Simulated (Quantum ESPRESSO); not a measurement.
# AlAs: band edges, effective masses and transport, part 2 of 5

How do electrons and holes move in AlAs? Find the band edges, their curvature and the transport coefficients against doping.

Quantum ESPRESSO 7.5; DFT PBEsol, scalar-relativistic, plane waves, GBRV ultrasoft pseudopotentials.

So far, gap on the ground-state mesh (eV): step 2 (a first look on a coarse mesh) 1.31.

## Step 3: Relaxing the structure

Gaps and masses hang on the geometry, which is therefore relaxed at this level first.

The input, relax.in:

```
&CONTROL
  calculation   = 'vc-relax'
  prefix        = 'x'
  outdir        = './tmp'
  pseudo_dir    = './pseudo'
  tprnfor       = .true.
  tstress       = .true.
  forc_conv_thr = 2.0d-05
  etot_conv_thr = 1.0d-07
  nstep         = 40
/
&SYSTEM
  ibrav       = 0
  nat         = 2
  ntyp        = 2
  ecutwfc     = 40.0
  ecutrho     = 240.0
  occupations = 'fixed'
  nbnd        = 6
/
&ELECTRONS
  conv_thr         = 1.0d-11
  mixing_beta      = 0.7
  electron_maxstep = 100
/
&IONS
/
&CELL
  press_conv_thr = 0.1
/
ATOMIC_SPECIES
 Al     26.9815  Al.upf
 As     74.9216  As.upf
CELL_PARAMETERS angstrom
     0.000000000    2.830500000    2.830500000
     2.830500000    0.000000000    2.830500000
     2.830500000    2.830500000    0.000000000
ATOMIC_POSITIONS crystal
 Al     0.000000000   0.000000000   0.000000000
 As     0.250000000   0.250000000   0.250000000
K_POINTS automatic
 8 8 8 0 0 0
```

On the command line:

```sh
$ OMP_NUM_THREADS=1 mpirun -n 8 pw.x -nk 8 -in relax.in > relax.out
```

What it wrote:

```text
[banner, memory and clock lines left out]
Program PWSCF v.7.5

     Message from routine setup:
     using ibrav=0 with symmetry is DISCOURAGED, use correct ibrav instead

     G-vector sticks info

     bravais-lattice index     =            0
     lattice parameter (alat)  =       7.5644  a.u.
     unit-cell volume          =     306.0667 (a.u.)^3
     number of atoms/cell      =            2
     number of atomic types    =            2
     number of electrons       =         8.00
     number of Kohn-Sham states=            6
     kinetic-energy cutoff     =      40.0000  Ry
     charge density cutoff     =     240.0000  Ry
     scf convergence threshold =      1.0E-11
     mixing beta               =       0.7000
     number of iterations used =            8  plain     mixing
     energy convergence thresh.=      1.0E-07
     force convergence thresh. =      2.0E-05
     press convergence thresh. =      1.0E-01
     Exchange-correlation= SLA  PW   PSX  PSC
                           (   1   4  10   8   0   0   0)
     nstep                     =           40

     celldm(1)=   7.564444  celldm(2)=   0.000000  celldm(3)=   0.000000
     celldm(4)=   0.000000  celldm(5)=   0.000000  celldm(6)=   0.000000

     crystal axes: (cart. coord. in units of alat)
               a(1) = (   0.000000   0.707107   0.707107 )
               a(2) = (   0.707107   0.000000   0.707107 )
               a(3) = (   0.707107   0.707107   0.000000 )

     reciprocal axes: (cart. coord. in units 2 pi/alat)
               b(1) = ( -0.707107  0.707107  0.707107 )
               b(2) = (  0.707107 -0.707107  0.707107 )
               b(3) = (  0.707107  0.707107 -0.707107 )

     PseudoPot. # 1 for Al read from file:
     ./pseudo/Al.upf
     Pseudo is Ultrasoft + core correction, Zval =  3.0
     Using radial grid of  893 points,  3 beta functions with:
                l(1) =   0
                l(2) =   1
                l(3) =   2
     Q(r) pseudized with  8 coefficients,  rinner =    0.900   0.900   0.900
                                                       0.900   0.900

     PseudoPot. # 2 for As read from file:
     ./pseudo/As.upf
     Pseudo is Ultrasoft + core correction, Zval =  5.0
     Using radial grid of  875 points,  6 beta functions with:
                l(1) =   0
                l(2) =   0
                l(3) =   1
                l(4) =   1
                l(5) =   2
                l(6) =   2
     Q(r) pseudized with  8 coefficients,  rinner =    1.300   1.300   1.300
                                                       1.300   1.300

     atomic species   valence    mass     pseudopotential
     Al                3.00    26.98150     Al( 1.00)
     As                5.00    74.92160     As( 1.00)

     24 Sym. Ops. (no inversion) found

   Cartesian axes

     site n.     atom                  positions (alat units)
         1        Al     tau(   1) = (   0.0000000   0.0000000   0.0000000  )
         2        As     tau(   2) = (   0.3535534   0.3535534   0.3535534  )

     number of k points=    29
                       cart. coord. in units 2pi/alat
        k(    1) = (   0.0000000   0.0000000   0.0000000), wk =   0.0039062
        k(    2) = (   0.0883883   0.0883883  -0.0883883), wk =   0.0312500
        k(    3) = (   0.1767767   0.1767767  -0.1767767), wk =   0.0312500
        k(    4) = (   0.2651650   0.2651650  -0.2651650), wk =   0.0312500
        k(    5) = (  -0.3535534  -0.3535534   0.3535534), wk =   0.0156250
        k(    6) = (   0.1767767   0.0000000   0.0000000), wk =   0.0234375
        k(    7) = (   0.2651650   0.0883883  -0.0883883), wk =   0.0937500
        k(    8) = (   0.3535534   0.1767767  -0.1767767), wk =   0.0937500
        k(    9) = (  -0.2651650  -0.4419417   0.4419417), wk =   0.0937500
        k(   10) = (  -0.1767767  -0.3535534   0.3535534), wk =   0.0937500
        k(   11) = (  -0.0883883  -0.2651650   0.2651650), wk =   0.0937500
        k(   12) = (   0.0000000  -0.1767767   0.1767767), wk =   0.0468750
        k(   13) = (   0.3535534   0.0000000   0.0000000), wk =   0.0234375
        k(   14) = (   0.4419417   0.0883883  -0.0883883), wk =   0.0937500
        k(   15) = (  -0.1767767  -0.5303301   0.5303301), wk =   0.0937500
        k(   16) = (  -0.0883883  -0.4419417   0.4419417), wk =   0.0937500
[...]
Dense  grid:    19195 G-vectors     FFT dimensions: (  40,  40,  40)

     Smooth grid:    10417 G-vectors     FFT dimensions: (  32,  32,  32)

     Initial potential from superposition of free atoms

     starting charge       7.9974, renormalised to       8.0000
     Starting wfcs are    8 randomized atomic wfcs

     per-process dynamical memory:    23.0 Mb

     Self-consistent Calculation

     iteration #  1     ecut=    40.00 Ry     beta= 0.70
     Davidson diagonalization with overlap
     ethr =  1.00E-02,  avg # of iterations =  2.9

     Threshold (ethr) on eigenvalues was too large:
     Diagonalizing with lowered threshold

     Davidson diagonalization with overlap
     ethr =  7.60E-04,  avg # of iterations =  1.1

     total energy              =     -46.69898980 Ry
     estimated scf accuracy    <       0.06188984 Ry

     iteration #  2     ecut=    40.00 Ry     beta= 0.70
     Davidson diagonalization with overlap
     ethr =  7.74E-04,  avg # of iterations =  2.0

     total energy              =     -46.70907937 Ry
     estimated scf accuracy    <       0.00687265 Ry

     iteration #  3     ecut=    40.00 Ry     beta= 0.70
     Davidson diagonalization with overlap
     ethr =  8.59E-05,  avg # of iterations =  2.8

     total energy              =     -46.71027896 Ry
     estimated scf accuracy    <       0.00028111 Ry

     iteration #  4     ecut=    40.00 Ry     beta= 0.70
     Davidson diagonalization with overlap
     ethr =  3.51E-06,  avg # of iterations =  4.0

     total energy              =     -46.71029436 Ry
     estimated scf accuracy    <       0.00001875 Ry

     iteration #  5     ecut=    40.00 Ry     beta= 0.70
     Davidson diagonalization with overlap
     ethr =  2.34E-07,  avg # of iterations =  3.4

     total energy              =     -46.71030251 Ry
     estimated scf accuracy    <       0.00000057 Ry

     iteration #  6     ecut=    40.00 Ry     beta= 0.70
     Davidson diagonalization with overlap
     ethr =  7.17E-09,  avg # of iterations =  5.0

     total energy              =     -46.71030378 Ry
     estimated scf accuracy    <       0.00000002 Ry

     iteration #  7     ecut=    40.00 Ry     beta= 0.70
     Davidson diagonalization with overlap
     ethr =  2.99E-10,  avg # of iterations =  4.1

[...]
b(3) = (  0.704814  0.704814 -0.704814 )

     PseudoPot. # 1 for Al read from file:
     ./pseudo/Al.upf
     Pseudo is Ultrasoft + core correction, Zval =  3.0
     Using radial grid of  893 points,  3 beta functions with:
                l(1) =   0
                l(2) =   1
                l(3) =   2
     Q(r) pseudized with  8 coefficients,  rinner =    0.900   0.900   0.900
                                                       0.900   0.900

     PseudoPot. # 2 for As read from file:
     ./pseudo/As.upf
     Pseudo is Ultrasoft + core correction, Zval =  5.0
     Using radial grid of  875 points,  6 beta functions with:
                l(1) =   0
                l(2) =   0
                l(3) =   1
                l(4) =   1
                l(5) =   2
                l(6) =   2
     Q(r) pseudized with  8 coefficients,  rinner =    1.300   1.300   1.300
                                                       1.300   1.300

     atomic species   valence    mass     pseudopotential
     Al                3.00    26.98150     Al( 1.00)
     As                5.00    74.92160     As( 1.00)

     24 Sym. Ops. (no inversion) found

   Cartesian axes

     site n.     atom                  positions (alat units)
         1        Al     tau(   1) = (  -0.0000000  -0.0000000   0.0000000  )
         2        As     tau(   2) = (   0.3547037   0.3547037   0.3547037  )

     number of k points=    29
                       cart. coord. in units 2pi/alat
[...]
k(   22) = (   0.3524068   0.1762034  -0.0000000), wk =   0.0937500
        k(   23) = (  -0.2643051  -0.4405085   0.6167119), wk =   0.1875000
        k(   24) = (  -0.1762034  -0.3524068   0.5286102), wk =   0.0937500
        k(   25) = (  -0.1762034  -0.5286102   0.7048136), wk =   0.0937500
        k(   26) = (  -0.0881017  -0.4405085   0.6167119), wk =   0.1875000
        k(   27) = (   0.0000000  -0.3524068   0.5286102), wk =   0.0937500
        k(   28) = (  -0.7048136   0.1762034   0.0000000), wk =   0.0468750
        k(   29) = (  -0.7048136   0.3524068  -0.0000000), wk =   0.0234375

     Dense  grid:    19579 G-vectors     FFT dimensions: (  40,  40,  40)

     Smooth grid:    10489 G-vectors     FFT dimensions: (  32,  32,  32)

     Initial potential from superposition of free atoms

     starting charge       7.9974, renormalised to       8.0000
     Starting wfcs are    8 randomized atomic wfcs

     per-process dynamical memory:    30.0 Mb

     Self-consistent Calculation

[...]
total energy              =     -46.71036360 Ry
[...]
iteration #  4     ecut=    40.00 Ry     beta= 0.70
     Davidson diagonalization with overlap
     ethr =  3.57E-06,  avg # of iterations =  2.4

     total energy              =     -46.71037508 Ry
     estimated scf accuracy    <       0.00001107 Ry

     iteration #  5     ecut=    40.00 Ry     beta= 0.70
     Davidson diagonalization with overlap
     ethr =  1.38E-07,  avg # of iterations =  3.8

     total energy              =     -46.71038045 Ry
     estimated scf accuracy    <       0.00000028 Ry

     iteration #  6     ecut=    40.00 Ry     beta= 0.70
     Davidson diagonalization with overlap
     ethr =  3.52E-09,  avg # of iterations =  5.4

     total energy              =     -46.71038092 Ry
     estimated scf accuracy    <       0.00000006 Ry

     iteration #  7     ecut=    40.00 Ry     beta= 0.70
     Davidson diagonalization with overlap
     ethr =  7.93E-10,  avg # of iterations =  2.9

     total energy              =     -46.71038094 Ry
     estimated scf accuracy    <       0.00000003 Ry

     iteration #  8     ecut=    40.00 Ry     beta= 0.70
     Davidson diagonalization with overlap
     ethr =  3.66E-10,  avg # of iterations =  2.0

     total energy              =     -46.71038094 Ry
     estimated scf accuracy    <          1.2E-09 Ry

     iteration #  9     ecut=    40.00 Ry     beta= 0.70
     Davidson diagonalization with overlap
     ethr =  1.44E-11,  avg # of iterations =  3.1

     total energy              =     -46.71038094 Ry
     estimated scf accuracy    <          5.0E-12 Ry

     iteration # 10     ecut=    40.00 Ry     beta= 0.70
     Davidson diagonalization with overlap
     ethr =  1.00E-13,  avg # of iterations =  7.3

     total energy              =     -46.71038094 Ry
     estimated scf accuracy    <          4.9E-12 Ry

     iteration # 11     ecut=    40.00 Ry     beta= 0.70
     Davidson diagonalization with overlap
     ethr =  1.00E-13,  avg # of iterations =  2.0

     End of self-consistent calculation

          k = 0.0000 0.0000 0.0000 (  1363 PWs)   bands (ev):

[...]
k = 0.1762 0.1762-0.1762 (  1332 PWs)   bands (ev):

[...]
k = 0.2643 0.2643-0.2643 (  1329 PWs)   bands (ev):

[...]
k = 0.1762 0.0000-0.0000 (  1323 PWs)   bands (ev):

[...]
k = 0.2643 0.0881-0.0881 (  1334 PWs)   bands (ev):

[...]
k = 0.3524 0.1762-0.1762 (  1327 PWs)   bands (ev):

[...]
k = 0.0000-0.1762 0.1762 (  1321 PWs)   bands (ev):

[...]
k = 0.3524 0.0000-0.0000 (  1331 PWs)   bands (ev):

[...]
k = 0.4405 0.0881-0.0881 (  1317 PWs)   bands (ev):

[...]
k =-0.0881-0.4405 0.4405 (  1316 PWs)   bands (ev):

[...]
k = 0.0000-0.3524 0.3524 (  1320 PWs)   bands (ev):

[...]
k = 0.5286-0.0000 0.0000 (  1323 PWs)   bands (ev):

[...]
k =-0.0881-0.6167 0.6167 (  1313 PWs)   bands (ev):

[...]
k =-0.0000-0.5286 0.5286 (  1306 PWs)   bands (ev):

[...]
k =-0.7048-0.0000 0.0000 (  1298 PWs)   bands (ev):

[...]
k = 0.3524 0.1762-0.0000 (  1322 PWs)   bands (ev):

[...]
k =-0.2643-0.4405 0.6167 (  1317 PWs)   bands (ev):

[...]
k =-0.1762-0.3524 0.5286 (  1316 PWs)   bands (ev):

[...]
k =-0.1762-0.5286 0.7048 (  1330 PWs)   bands (ev):

    -5.5596  -0.1295   2.1247   2.6428   7.4076   8.3141

          k =-0.0881-0.4405 0.6167 (  1315 PWs)   bands (ev):

    -5.2882  -0.4167   1.4719   2.4773   7.8160   9.7091

          k = 0.0000-0.3524 0.5286 (  1318 PWs)   bands (ev):

    -5.3847  -0.2989   1.3268   2.7953   8.2734   9.8700

          k =-0.7048 0.1762 0.0000 (  1312 PWs)   bands (ev):

    -5.1981  -0.5884   1.9885   2.1371   7.0963   8.0025

          k =-0.7048 0.3524-0.0000 (  1316 PWs)   bands (ev):

    -5.1818  -0.3954   1.5029   1.8471   8.9306  10.2377

     highest occupied, lowest unoccupied level (ev):     4.6928    6.0254

!    total energy              =     -46.71038094 Ry
     estimated scf accuracy    <          9.5E-14 Ry

     The total energy is the sum of the following terms:
     one-electron contribution =       3.96879016 Ry
     hartree contribution      =       1.63143158 Ry
     xc contribution           =     -35.54446040 Ry
     ewald contribution        =     -16.76614228 Ry

     convergence has been achieved in  11 iterations

     Forces acting on atoms (cartesian axes, Ry/au):

     atom    1 type  1   force =     0.00000000    0.00000000   -0.00000000
     atom    2 type  2   force =    -0.00000000   -0.00000000    0.00000000

     Total force =     0.000000     Total SCF correction =     0.000000

     Computing stress (Cartesian axis) and pressure

          total   stress  (Ry/bohr**3)                   (kbar)     P=        0.02
   0.00000016   0.00000000   0.00000000            0.02        0.00        0.00
   0.00000000   0.00000016   0.00000000            0.00        0.02        0.00
   0.00000000   0.00000000   0.00000016            0.00        0.00        0.02

     XML data file, charge density, pseudopotentials, collected wavefunctions
```

Elapsed: 8.1 s, on 8 MPI ranks of Arm Neoverse V2, shared host; peak memory 0.08 GiB.

The steps of the relaxation:

| step | energy less that of the first step (eV) | largest force (eV/Å) | volume (Å³) |
| --- | --- | --- | --- |
| 1 | 0.0000 | 0.0000 | 45.35 |
| 2 | -0.0006 | 0.0000 | 45.52 |
| 3 | -0.0010 | 0.0000 | 45.71 |
| 4 | -0.0010 | 0.0000 | 45.80 |
| 5 | -0.0010 | 0.0000 | 45.80 |
| 6 | -0.0010 | 0.0000 | 45.80 |

| conventional cell, symmetrised | before | after | change |
| --- | --- | --- | --- |
| a (Å) | 5.661 | 5.679 | +0.3 % |
| b (Å) | 5.661 | 5.679 | +0.3 % |
| c (Å) | 5.661 | 5.679 | +0.3 % |
| volume (Å³/atom) | 22.68 | 22.90 | +1.0 % |

Final coordinates:

```
Al As
1.0
     0.00000    2.83971    2.83971
     2.83971    0.00000    2.83971
     2.83971    2.83971    0.00000
Al As
1 1
Direct
  0.00000 0.00000 0.00000
  0.25000 0.25000 0.25000
```

Numbers from this step:

* free energy: -635.5271 eV
* energy per atom: -317.7636 eV
* volume per atom: 22.90 Å³
* pressure: 0.002 GPa
* gap on the ground-state mesh: 1.333 eV

The cell grew by 1.0 % in volume.

(Part 2 of 5 ends here.)

[Launcher and loader lines and one remark on files are left out of these logs.]

[Logs are printed without paths, hosts, clocks, repeated set-up lines and the standing remarks that a program may print on its own settings, such as how far it seeks lower states.]

[Hosts, paths, dates, database ids (printed as entryN), source tags and the programs' standing remarks are cut or masked in the printed files.]
